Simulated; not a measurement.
Computed results, one entry a study.

The F-CC-F chair bilayer (AA) under a gate. The cell holds 8 atoms: 4 F and 4 C. Its edges and angles: a = 2.598 Å, b = 2.598 Å, c = 48.174 Å, α = 90.0°, β = 90.0°, γ = 120.0°. Regions: layer 1: F-CC-F chair, 4 atoms (2 F and 2 C); layer 2: F-CC-F chair, 4 atoms (2 F and 2 C). Vacuum lies along c. The calculation used plane-wave DFT, PBE-D3(BJ), built-in PAW (and 1 further level or step), with cutoff 420 eV, 66×66×1 k-mesh, Fermi-Dirac occupations, smearing width 0.02585 eV, 2 layers, stack F-CC-F chair bilayer (AA), gates one, above, added electrons 0, PAW set soft 2, distance from the layer to a gate 5 Å in one of its runs. The gap with uncharged gates is 3.09 eV. The gate voltage at 10×10¹³ holes per cm² is -10.39 V. The gate voltage at 10×10¹³ electrons per cm² is +10.21 V. The total capacitance near 8×10¹³ holes per cm² are 1.82 µF/cm². It took 12 runs, 40 min in all on 4 threads of Arm Neoverse V1, shared host (the runs of this entry). Putting 10×10¹³ holes per cm² on the layer takes -10.39 V on the gate; how far the Fermi level moves against the bands is taken for single layers without spin and with an even electron count alone. Between the first holes and the first electrons the voltage runs over 4.91 V: the drop across the plates for that charge, plus the way of the Fermi level through the region of the 3.09 eV gap. The zero of the voltage lies where the smearing puts the uncharged Fermi level. The program's warnings: xc potential rough in thin density.

[Hosts, paths, dates, database ids (printed as entryN), source tags and the programs' standing remarks are cut or masked in the printed files.]

[Maps of the electrostatic potential energy from the program leave out the sawtooth potential of an applied field or a dipole correction, so their vacuum need not be flat; planar profiles and work functions include it.]
